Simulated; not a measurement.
# Residual resistivity of an alloy: Pt(111) with 4 layers of random Pt-Al, 2x2

Aim: the residual resistivity of a random alloy, from Pt(111) with 4 layers of random Pt-Al, 2x2 and longer regions.

Main program and level: unnamed code; plane-wave DFT, PBE, PAW files; ballistic transport by layer matching (Landauer), zero bias; PAW set soft_1.

### 1. Set-up

The cell holds 40 atoms: 36 Pt and 4 Al. Its edges and angles: a = 5.546 Å, b = 5.546 Å, c = 22.699 Å, α = 93.5°, β = 86.5°, γ = 120.0°. It derives from Pt. Regions: lead, 24 atoms (24 Pt); scattering region, 16 atoms (4 Al and 12 Pt). The structure is stacked along c, and the current runs across the ab planes.

### 2. With 4 alloy layers

In 4 layers a share of 0.25 of the sites is given to Al at random. The layers about the cell's end stay perfect and serve as the lead. Disorder leaves little or no symmetry, which makes such runs dear. Energies from -0.05 to 0.05 eV in steps of 0.05 eV are too few for the program's thermal sum, so it prints no conductance; for a metal the transmission near the Fermi level serves, at a fraction of the cost.

Input file input.yaml:

```yaml
crystal:
  lattice:
    - [5.5462627489, 0.0, 0.0]
    - [-2.7731313745, 4.8032044366, 0.0]
    - [1.3865656872, -0.8005340728, 22.6425228571]
  atoms:
    - { symbol: Pt, position: [0.9916666667, 0.0083333333, 0.05] }
    - { symbol: Pt, position: [0.9916666667, 0.5083333333, 0.05] }
    - { symbol: Pt, position: [0.4916666667, 0.0083333333, 0.05] }
    - { symbol: Pt, position: [0.4916666667, 0.5083333333, 0.05] }
    - { symbol: Pt, position: [0.1416666667, 0.3583333333, 0.15] }
    - { symbol: Pt, position: [0.1416666667, 0.8583333333, 0.15] }
    - { symbol: Pt, position: [0.6416666667, 0.3583333333, 0.15] }
    - { symbol: Pt, position: [0.6416666667, 0.8583333333, 0.15] }
    - { symbol: Pt, position: [0.2916666667, 0.2083333333, 0.25] }
    - { symbol: Pt, position: [0.2916666667, 0.7083333333, 0.25] }
    - { symbol: Pt, position: [0.7916666667, 0.2083333333, 0.25] }
    - { symbol: Pt, position: [0.7916666667, 0.7083333333, 0.25] }
    - { symbol: Al, position: [0.9416666667, 0.0583333333, 0.35] }
    - { symbol: Pt, position: [0.9416666667, 0.5583333333, 0.35] }
    - { symbol: Pt, position: [0.4416666667, 0.0583333333, 0.35] }
    - { symbol: Pt, position: [0.4416666667, 0.5583333333, 0.35] }
    - { symbol: Pt, position: [0.0916666667, 0.4083333333, 0.45] }
    - { symbol: Pt, position: [0.0916666667, 0.9083333333, 0.45] }
    - { symbol: Al, position: [0.5916666667, 0.4083333333, 0.45] }
    - { symbol: Pt, position: [0.5916666667, 0.9083333333, 0.45] }
    - { symbol: Pt, position: [0.2416666667, 0.2583333333, 0.55] }
    - { symbol: Pt, position: [0.2416666667, 0.7583333333, 0.55] }
    - { symbol: Pt, position: [0.7416666667, 0.2583333333, 0.55] }
    - { symbol: Pt, position: [0.7416666667, 0.7583333333, 0.55] }
    - { symbol: Al, position: [0.8916666667, 0.1083333333, 0.65] }
    - { symbol: Pt, position: [0.8916666667, 0.6083333333, 0.65] }
    - { symbol: Pt, position: [0.3916666667, 0.1083333333, 0.65] }
    - { symbol: Al, position: [0.3916666667, 0.6083333333, 0.65] }
    - { symbol: Pt, position: [0.0416666667, 0.4583333333, 0.75] }
    - { symbol: Pt, position: [0.0416666667, 0.9583333333, 0.75] }
    - { symbol: Pt, position: [0.5416666667, 0.4583333333, 0.75] }
    - { symbol: Pt, position: [0.5416666667, 0.9583333333, 0.75] }
    - { symbol: Pt, position: [0.1916666667, 0.3083333333, 0.85] }
    - { symbol: Pt, position: [0.1916666667, 0.8083333333, 0.85] }
    - { symbol: Pt, position: [0.6916666667, 0.3083333333, 0.85] }
    - { symbol: Pt, position: [0.6916666667, 0.8083333333, 0.85] }
    - { symbol: Pt, position: [0.8416666667, 0.1583333333, 0.95] }
    - { symbol: Pt, position: [0.8416666667, 0.6583333333, 0.95] }
    - { symbol: Pt, position: [0.3416666667, 0.1583333333, 0.95] }
    - { symbol: Pt, position: [0.3416666667, 0.6583333333, 0.95] }
kpoints:
  mp_grid: { grid: [5, 5, 1] }
hamiltonian:
  xc: pbe
  pseudopotentials: { kind: paw, paw: { folder: soft_1 } }
scf:
  occupations: { method: fermi_dirac, width: 0.1 }
output:
  transmission:
    leads: [[0, 4]]
    kmesh: [10, 10]
    e_range: [-0.05, 0.05]
    de: 0.05
  write_potential: true
  write_density: true
  volumetric_format: npy
```

Run with:

```sh
dft run input.yaml --threads 4 --pin off --max-ram 15360MiB --backend cpu --events-out ev --progress --plain --runs-dir out
```

Numbers of over 12 decimals in the logs are rounded to 6 here.

Output:

```text
Engine: dft, aarch64-unknown-linux-gnu
Pseudopotentials: kind: paw
Pseudopotential: Pt, paw, valence charge 18, recommended cutoff 420 eV (normal), soft_1/Pt.paw
Pseudopotential: Al, paw, valence charge 3, recommended cutoff 420 eV (normal), soft_1/Al.paw
Functional definition: PBE
  parameter kappa = 0.804
  parameter beta = 0.066725
  exchange = pbe_x(kappa = kappa, mu = beta*pi^2/3)
  correlation = pbe_c(beta = beta)
Crystal: 40 atoms, lattice volume = 603.193 Å³
Basis set: ecut = 420 eV, 11827 PW (Γ)
Bands: 396, of which v1, the nominal top of the filled ones, is band 330 counted from 1 (329 counted from 0)
Symmetry: 2 space group operations
Space group: Cm (ITA 8), of the structure as read, at distance tolerance 8.4e-5 Å
k-points: 9 of 25 (time reversal used)
Non-local potential: Pt, projectors of the file, l = 0: 3, l = 1: 2, l = 2: 2, l = 3: 1
Non-local potential: Al, projectors of the file, l = 0: 2, l = 1: 2, l = 2: 1
PAW form: soft (Blöchl's): semilocal exchange-correlation on the pseudo side does not see the compensation charge
PAW one-centre angular grid: Pt, 590 points (default); XC on 64 Gauss nodes
PAW one-centre angular grid: Al, 110 points (default); XC on 64 Gauss nodes
Initial density: superposition of atomic densities (chi_scale 0.1, normalization cell, long waves of neutral atoms (reshape's long-wave potential 2.39 eV rms, cloud 2.57 Å wide))
Initial wavefunctions: pseudopotential atomic-orbital guess
Functional: x = pbe(κ = 0.804, μ = 0.219515), c = pbe(β = 0.066725)
SCF iter   1: F=—  HF=-453065.356032 eV  |F-HF|=—  |Δ(HF+E_count)|=         —  Δρ=9.22e-2  dr2=1.77e2  ethr=3.10e-3  ⟨swp⟩=4.8  Hψ=10976  notcnv=0  defer=114
preconditioner: auto → Kerker (q_TF=auto, 2.770 Å⁻¹)  [metal: Δε(μ)=0.012 eV  Ē_g=8.008 eV  σ=0.100 eV  W_gap=0.03  n_scr=228 (ndim 8)  ℏωp=29.2 eV  f_vac=0.000  D(μ)=49.83/eV (n_scr^D=588)]
SCF iter   2: F=—  HF=-453053.702735 eV  |F-HF|=—  |Δ(HF+E_count)|=    1.17e1  Δρ=4.85e-2  dr2=7.08e1  ethr=3.10e-3  ⟨swp⟩=2.2  Hψ=5637  notcnv=0  defer=291
SCF iter   3: F=—  HF=-453049.465944 eV  |F-HF|=—  |Δ(HF+E_count)|=    4.24e0  Δρ=6.89e-3  dr2=4.54e0  ethr=3.10e-3  ⟨swp⟩=2.6  Hψ=5590  notcnv=0  defer=291
SCF iter   4: F=—  HF=-453049.363565 eV  |F-HF|=—  |Δ(HF+E_count)|=   1.02e-1  Δρ=2.12e-3  dr2=6.08e-1  ethr=6.87e-4  ⟨swp⟩=1.0  Hψ=4011  notcnv=0  defer=294
SCF iter   5: F=—  HF=-453049.357099 eV  |F-HF|=—  |Δ(HF+E_count)|=   6.47e-3  Δρ=1.07e-3  dr2=1.08e-2  ethr=9.22e-5  ⟨swp⟩=1.0  Hψ=3246  notcnv=0  defer=294
SCF iter   6: F=—  HF=-453049.355577 eV  |F-HF|=—  |Δ(HF+E_count)|=   1.52e-3  Δρ=2.22e-4  dr2=4.54e-3  ethr=1.63e-6  ⟨swp⟩=2.0  Hψ=4734  notcnv=0  defer=294
SCF iter   7: F=—  HF=-453049.355518 eV  |F-HF|=—  |Δ(HF+E_count)|=   5.89e-5  Δρ=7.19e-5  dr2=6.25e-5  ethr=6.87e-7  ⟨swp⟩=1.0  Hψ=3246  notcnv=0  defer=294
SCF iter   8: F=—  HF=-453049.354408 eV  |F-HF|=—  |Δ(HF+E_count)|=   1.11e-3  Δρ=1.79e-5  dr2=2.02e-5  ethr=9.46e-9  ⟨swp⟩=1.0  Hψ=3349  notcnv=0  defer=295
SCF iter   9: F=—  HF=-453049.354407 eV  |F-HF|=—  |Δ(HF+E_count)|=   4.16e-7  Δρ=3.91e-6  dr2=7.54e-7  ethr=3.06e-9  ⟨swp⟩=1.0  Hψ=3246  notcnv=0  defer=295
SCF iter  10: F=—  HF=-453049.354407 eV  |F-HF|=—  |Δ(HF+E_count)|=   3.03e-8  Δρ=1.40e-6  dr2=1.89e-7  ethr=1.52e-11  ⟨swp⟩=8.1  Hψ=10951  notcnv=0
SCF iter  11: F=-453049.354407 eV  HF=-453049.354407 eV  |F-HF|=1.18e-8  |Δ(HF+E_count)|=   5.70e-9  Δρ=4.64e-7  dr2=1.24e-8  ethr=1.52e-11  ⟨swp⟩=1.7  Hψ=3808  notcnv=0
SCF 1 converged in 11 iterations: F = -453049.354407 eV  dr2 = 1.24e-8
  greatest PAW one-centre occupation: 1.000 electrons in one spin orbital (limit 2), on the Pt atom at site 9 (counted from 0), in its partial waves of l = 0
transmission: 124 of 1240 steps passed
transmission: 248 of 1240 steps passed
[...]
transmission: 1240 of 1240 steps passed
SCF converged after 11 iterations
Free energy (F): -453049.354407 eV
Harris-Foulkes:  -453049.354407 eV  (|F-HF|=1.18e-8)
Internal energy: -453047.654424 eV  (E = F + TS)
E sigma→0 (E₀):  -453048.504416 eV
Entropy (-TS):   -1.699984 eV (-42.500 meV/atom)
Fermi energy:    21.945400 eV
--- Per-component energies (eV) ---
  E_band       = -5369.430610
  E_kinetic    = 21603.384950
  E_local      = -71354.974255  (includes V_loc(G=0)·N_el)
  E_nonlocal   = 7371.127014
  E_hartree    = 29181.360719
  E_xc         = -8529.338407
  E_vxc        = -9906.960631  (∫ρ·V_xc dr)
  E_paw        = -343296.219601  (= ΣΔE_a)
  E_vpaw       = -11444.756420  (= ΣTr[D̂ρ^β])
  E_aug_tail   = 0.040113  (compensation charges beyond the density's cutoff)
  E_ewald      = -88023.034957
  E_smearing   = -1.699984  (= −TS)
  E_closure    = 0.000000  (closes the sum)
  Σ components = -453049.354407   (vs F -453049.354407, Δ=0.00e0)
--- Band table (eV; the first three rows and the last of 9) ---
  k-point 0: bands = [... 326 lower, 22.1374, 22.1421, 22.1586, 22.1668, 22.2040, 22.2127, 22.2240, 22.2265, ... 62 higher]
  k-point 1: bands = [... 326 lower, 21.8562, 21.8890, 21.9164, 21.9489, 21.9913, 22.0319, 22.0976, 22.1383, ... 62 higher]
  k-point 2: bands = [... 326 lower, 21.8260, 21.8924, 21.9291, 21.9531, 21.9993, 22.0275, 22.0874, 22.1324, ... 62 higher]
  k-point 8: bands = [... 326 lower, 21.8956, 21.9111, 21.9406, 21.9636, 21.9795, 22.0354, 22.0882, 22.1090, ... 62 higher]
--- Transmission ---
  basis      : 241 plane waves across, 40 finite elements along
  points     : 31, standing for a mesh of 10 x 10
  energies   : 3 from -0.050000 to 0.050000 eV about the Fermi level, 0.050000 eV apart; the leads are filled to 0.000000 eV, and channels, transmission and decay are at 0.000000 eV
  crystal 0  : Pt4, at the sites [0, 4], period 2.2643 Å, over 13.59 Å; its Hamiltonian steps by up to 30.4 meV: too much for a lead, lay more layers or, if its atoms are ordered, name the step of that order
    offset         : up to 0.0000 Å between an atom of the period and one for which it stands
    channels       : 6.750000e0 a spin
    conductance    : none, the energies end too early or step too widely for 300 K: set another output.transmission.e_range or a lower de, or, where they end at an eighth of basis.ecutwfc, a higher one
  junction   : crystal 0 to crystal 0, 0.70 to 21.08 Å
    transmission   : 2.146533e0 a spin
    conductance    : none, the energies end too early or step too widely for 300 K: set another output.transmission.e_range or a lower de, or, where they end at an eighth of basis.ecutwfc, a higher one
```

Elapsed: 5 min, on 4 threads of Arm Neoverse V2, shared host; peak memory 4.8 GiB; 19 min of CPU time.

Reading the cycles: dr2 is the Hartree energy of the density residual (eV), the measure of convergence; HF is the Harris–Foulkes estimate of the energy, which meets the free energy F at convergence.

Numbers from this step:

| Property | Result |
| --- | --- |
| free energy | -453049.3544 eV |
| energy at zero smearing | -453048.5044 eV |
| Fermi energy | 21.95 eV |
| cell area | 26.64 Å² |
| transmission per spin nearest the Fermi level | 2.147 |
| open channels per spin nearest the Fermi level | 6.75 |
| step of the lead's potential | 30.4 meV |

Per spin. Table of transmission, zone mean by energy, zero at the Fermi level:

| energy (eV) | transmission, zone mean |
| --- | --- |
| -0.0500 | 2.19 |
| 0.0000 | 2.15 |
| 0.0500 | 2.06 |

Per spin. Table of open channels, zone mean, lead by energy, zero at the Fermi level:

| energy (eV) | open channels, zone mean, lead |
| --- | --- |
| -0.0500 | 7.1 |
| 0.0000 | 6.75 |
| 0.0500 | 6.39 |

Transmission over k1 and k2. At 0.0000 eV from the Fermi level.

Ten even steps from '_' (1.20) to '@' (2.85):
```
@@##++######@@..__--
==++####******..____
--####%%==%%%%::....
@@##**==..--==%%**@@
####**%%--..--%%**##
@@@@**%%==--..==**##
--....::%%%%==%%####
==____..******####++
@@--__..@@######++##
++@@==--@@##@@--==@@
```
Columns: k1 (b1) from -0.5 to 0.4; rows upwards: k2 (b2) from -0.5 to 0.4.

Open channels over k1 and k2. At 0.0000 eV from the Fermi level.

Ten even steps from '0' (3.0) to '9' (10.0):
```
9754579101
4574475400
4447184441
9541881459
4778828877
9954188145
4144481744
4004574475
9101975457
4944949449
```
Columns: k1 (b1) from -0.5 to 0.4; rows upwards: k2 (b2) from -0.5 to 0.4.

Over the solved energies the transmission per spin lies between 2.06 and 2.19, out of 6.75 channels of the lead on average (up to 7.1). The log calls the step of a lead's potential too much.

### 3. With 8 alloy layers

In 8 layers a share of 0.25 of the sites is given to Al at random. A fresh draw is used; the growth of the resistance with length is what counts.

System of this step: Pt(111) with 8 layers of random Pt-Al, 2x2. The cell holds 56 atoms: 48 Pt and 8 Al. Cell: a = 5.546 Å, b = 5.546 Å, c = 31.740 Å, α = 87.5°, β = 92.5°, γ = 120.0°. It derives from Pt. Regions: lead, 24 atoms (24 Pt); scattering region, 32 atoms (24 Pt and 8 Al). The structure is stacked along c, and the current runs across the ab planes.

Input file input.yaml:

```yaml
crystal:
  lattice:
    - [5.5462627489, 0.0, 0.0]
    - [-2.7731313745, 4.8032044366, 0.0]
    - [-1.3865656872, 0.8005340728, 31.6995319999]
  atoms:
    - { symbol: Pt, position: [0.005952381, 0.994047619, 0.0357142857] }
    - { symbol: Pt, position: [0.005952381, 0.494047619, 0.0357142857] }
    - { symbol: Pt, position: [0.505952381, 0.994047619, 0.0357142857] }
    - { symbol: Pt, position: [0.505952381, 0.494047619, 0.0357142857] }
    - { symbol: Pt, position: [0.1845238095, 0.3154761905, 0.1071428571] }
    - { symbol: Pt, position: [0.1845238095, 0.8154761905, 0.1071428571] }
    - { symbol: Pt, position: [0.6845238095, 0.3154761905, 0.1071428571] }
    - { symbol: Pt, position: [0.6845238095, 0.8154761905, 0.1071428571] }
    - { symbol: Pt, position: [0.3630952381, 0.1369047619, 0.1785714286] }
    - { symbol: Pt, position: [0.3630952381, 0.6369047619, 0.1785714286] }
    - { symbol: Pt, position: [0.8630952381, 0.1369047619, 0.1785714286] }
    - { symbol: Pt, position: [0.8630952381, 0.6369047619, 0.1785714286] }
    - { symbol: Pt, position: [0.0416666667, 0.9583333333, 0.25] }
    - { symbol: Pt, position: [0.0416666667, 0.4583333333, 0.25] }
    - { symbol: Pt, position: [0.5416666667, 0.9583333333, 0.25] }
    - { symbol: Pt, position: [0.5416666667, 0.4583333333, 0.25] }
    - { symbol: Pt, position: [0.2202380952, 0.2797619048, 0.3214285714] }
    - { symbol: Pt, position: [0.2202380952, 0.7797619048, 0.3214285714] }
    - { symbol: Pt, position: [0.7202380952, 0.2797619048, 0.3214285714] }
    - { symbol: Pt, position: [0.7202380952, 0.7797619048, 0.3214285714] }
    - { symbol: Pt, position: [0.3988095238, 0.1011904762, 0.3928571429] }
    - { symbol: Al, position: [0.3988095238, 0.6011904762, 0.3928571429] }
    - { symbol: Pt, position: [0.8988095238, 0.1011904762, 0.3928571429] }
    - { symbol: Pt, position: [0.8988095238, 0.6011904762, 0.3928571429] }
    - { symbol: Al, position: [0.0773809524, 0.9226190476, 0.4642857143] }
    - { symbol: Pt, position: [0.0773809524, 0.4226190476, 0.4642857143] }
    - { symbol: Pt, position: [0.5773809524, 0.9226190476, 0.4642857143] }
    - { symbol: Al, position: [0.5773809524, 0.4226190476, 0.4642857143] }
    - { symbol: Al, position: [0.255952381, 0.244047619, 0.5357142857] }
    - { symbol: Pt, position: [0.255952381, 0.744047619, 0.5357142857] }
    - { symbol: Pt, position: [0.755952381, 0.244047619, 0.5357142857] }
    - { symbol: Pt, position: [0.755952381, 0.744047619, 0.5357142857] }
    - { symbol: Pt, position: [0.4345238095, 0.0654761905, 0.6071428571] }
    - { symbol: Pt, position: [0.4345238095, 0.5654761905, 0.6071428571] }
    - { symbol: Pt, position: [0.9345238095, 0.0654761905, 0.6071428571] }
    - { symbol: Pt, position: [0.9345238095, 0.5654761905, 0.6071428571] }
    - { symbol: Pt, position: [0.1130952381, 0.8869047619, 0.6785714286] }
    - { symbol: Al, position: [0.1130952381, 0.3869047619, 0.6785714286] }
    - { symbol: Pt, position: [0.6130952381, 0.8869047619, 0.6785714286] }
    - { symbol: Pt, position: [0.6130952381, 0.3869047619, 0.6785714286] }
    - { symbol: Al, position: [0.2916666667, 0.2083333333, 0.75] }
    - { symbol: Pt, position: [0.2916666667, 0.7083333333, 0.75] }
    - { symbol: Al, position: [0.7916666667, 0.2083333333, 0.75] }
    - { symbol: Al, position: [0.7916666667, 0.7083333333, 0.75] }
    - { symbol: Pt, position: [0.4702380952, 0.0297619048, 0.8214285714] }
    - { symbol: Pt, position: [0.4702380952, 0.5297619048, 0.8214285714] }
    - { symbol: Pt, position: [0.9702380952, 0.0297619048, 0.8214285714] }
    - { symbol: Pt, position: [0.9702380952, 0.5297619048, 0.8214285714] }
    - { symbol: Pt, position: [0.1488095238, 0.8511904762, 0.8928571429] }
    - { symbol: Pt, position: [0.1488095238, 0.3511904762, 0.8928571429] }
    - { symbol: Pt, position: [0.6488095238, 0.8511904762, 0.8928571429] }
    - { symbol: Pt, position: [0.6488095238, 0.3511904762, 0.8928571429] }
    - { symbol: Pt, position: [0.3273809524, 0.1726190476, 0.9642857143] }
    - { symbol: Pt, position: [0.3273809524, 0.6726190476, 0.9642857143] }
    - { symbol: Pt, position: [0.8273809524, 0.1726190476, 0.9642857143] }
    - { symbol: Pt, position: [0.8273809524, 0.6726190476, 0.9642857143] }
kpoints:
  mp_grid: { grid: [5, 5, 1] }
hamiltonian:
  xc: pbe
  pseudopotentials: { kind: paw, paw: { folder: soft_1 } }
scf:
  occupations: { method: fermi_dirac, width: 0.1 }
output:
  transmission:
    leads: [[0, 4]]
    kmesh: [10, 10]
    e_range: [-0.05, 0.05]
    de: 0.05
  write_potential: true
  write_density: true
  volumetric_format: npy
```

Output:

```text
[...]
Crystal: 56 atoms, lattice volume = 844.470 Å³
Basis set: ecut = 420 eV, 16521 PW (Γ)
Bands: 533, of which v1, the nominal top of the filled ones, is band 444 counted from 1 (443 counted from 0)
Symmetry: 1 space group operations
[...]
k-points: 13 of 25 (time reversal used)
[...]
SCF iter   1: F=—  HF=-605526.911908 eV  |F-HF|=—  |Δ(HF+E_count)|=         —  Δρ=9.65e-2  dr2=3.99e2  ethr=3.10e-3  ⟨swp⟩=5.0  Hψ=21977  notcnv=0  defer=288
[...]
SCF iter  12: F=-605501.339538 eV  HF=-605501.339538 eV  |F-HF|=2.04e-8  |Δ(HF+E_count)|=   5.59e-9  Δρ=2.92e-7  dr2=2.09e-8  ethr=1.13e-11  ⟨swp⟩=8.2  Hψ=18112  notcnv=0
SCF 1 converged in 12 iterations: F = -605501.339538 eV  dr2 = 2.09e-8
[...]
transmission: 300 of 2964 steps passed
transmission: 594 of 2964 steps passed
[...]
transmission: 2964 of 2964 steps passed
SCF converged after 12 iterations
Free energy (F): -605501.339538 eV
[...]
Internal energy: -605499.173073 eV  (E = F + TS)
E sigma→0 (E₀):  -605500.256305 eV
Entropy (-TS):   -2.166465 eV (-38.687 meV/atom)
Fermi energy:    21.375682 eV
[...]
--- Band table (eV; the first three rows and the last of 13) ---
  k-point 0: bands = [... 440 lower, 21.5735, 21.5774, 21.5974, 21.6135, 21.6142, 21.6209, 21.6350, 21.6479, ... 85 higher]
  k-point 1: bands = [... 440 lower, 21.3056, 21.3302, 21.3479, 21.3569, 21.3661, 21.4119, 21.4465, 21.4753, ... 85 higher]
  k-point 2: bands = [... 440 lower, 21.2929, 21.3379, 21.3622, 21.3766, 21.4041, 21.4353, 21.4891, 21.5121, ... 85 higher]
  k-point 12: bands = [... 440 lower, 21.2234, 21.2380, 21.2784, 21.3271, 21.3781, 21.4014, 21.4225, 21.4388, ... 85 higher]
--- Transmission ---
  basis      : 241 plane waves across, 57 finite elements along
  points     : 52, standing for a mesh of 10 x 10
[...]
channels       : 6.890000e0 a spin
[...]
junction   : crystal 0 to crystal 0, 2.96 to 32.40 Å
    transmission   : 1.323930e0 a spin
[...]
```

It took 14 min on 4 threads; peak memory 8.7 GiB; 53 min of CPU time.

This step gave:

```
free energy                                    : -605501.3395 eV
energy at zero smearing                        : -605500.2563 eV
Fermi energy                                   : 21.38 eV
transmission per spin nearest the Fermi level  : 1.324
open channels per spin nearest the Fermi level : 6.89
step of the lead's potential                   : 24.3 meV
```

Per spin. Table of transmission, zone mean by energy, zero at the Fermi level:

| energy (eV) | transmission, zone mean |
| --- | --- |
| -0.0500 | 1.39 |
| 0.0000 | 1.32 |
| 0.0500 | 1.30 |

Over the solved energies the transmission per spin lies between 1.30 and 1.39, out of 6.73 channels of the lead on average (up to 7.06).

(Part 1 of 2 ends here.)

[Logs are printed without paths, hosts, clocks, repeated set-up lines and the standing remarks that a program may print on its own settings, such as how far it seeks lower states.]

[Hosts, paths, dates, database ids (printed as entryN), source tags and the programs' standing remarks are cut or masked in the printed files.]
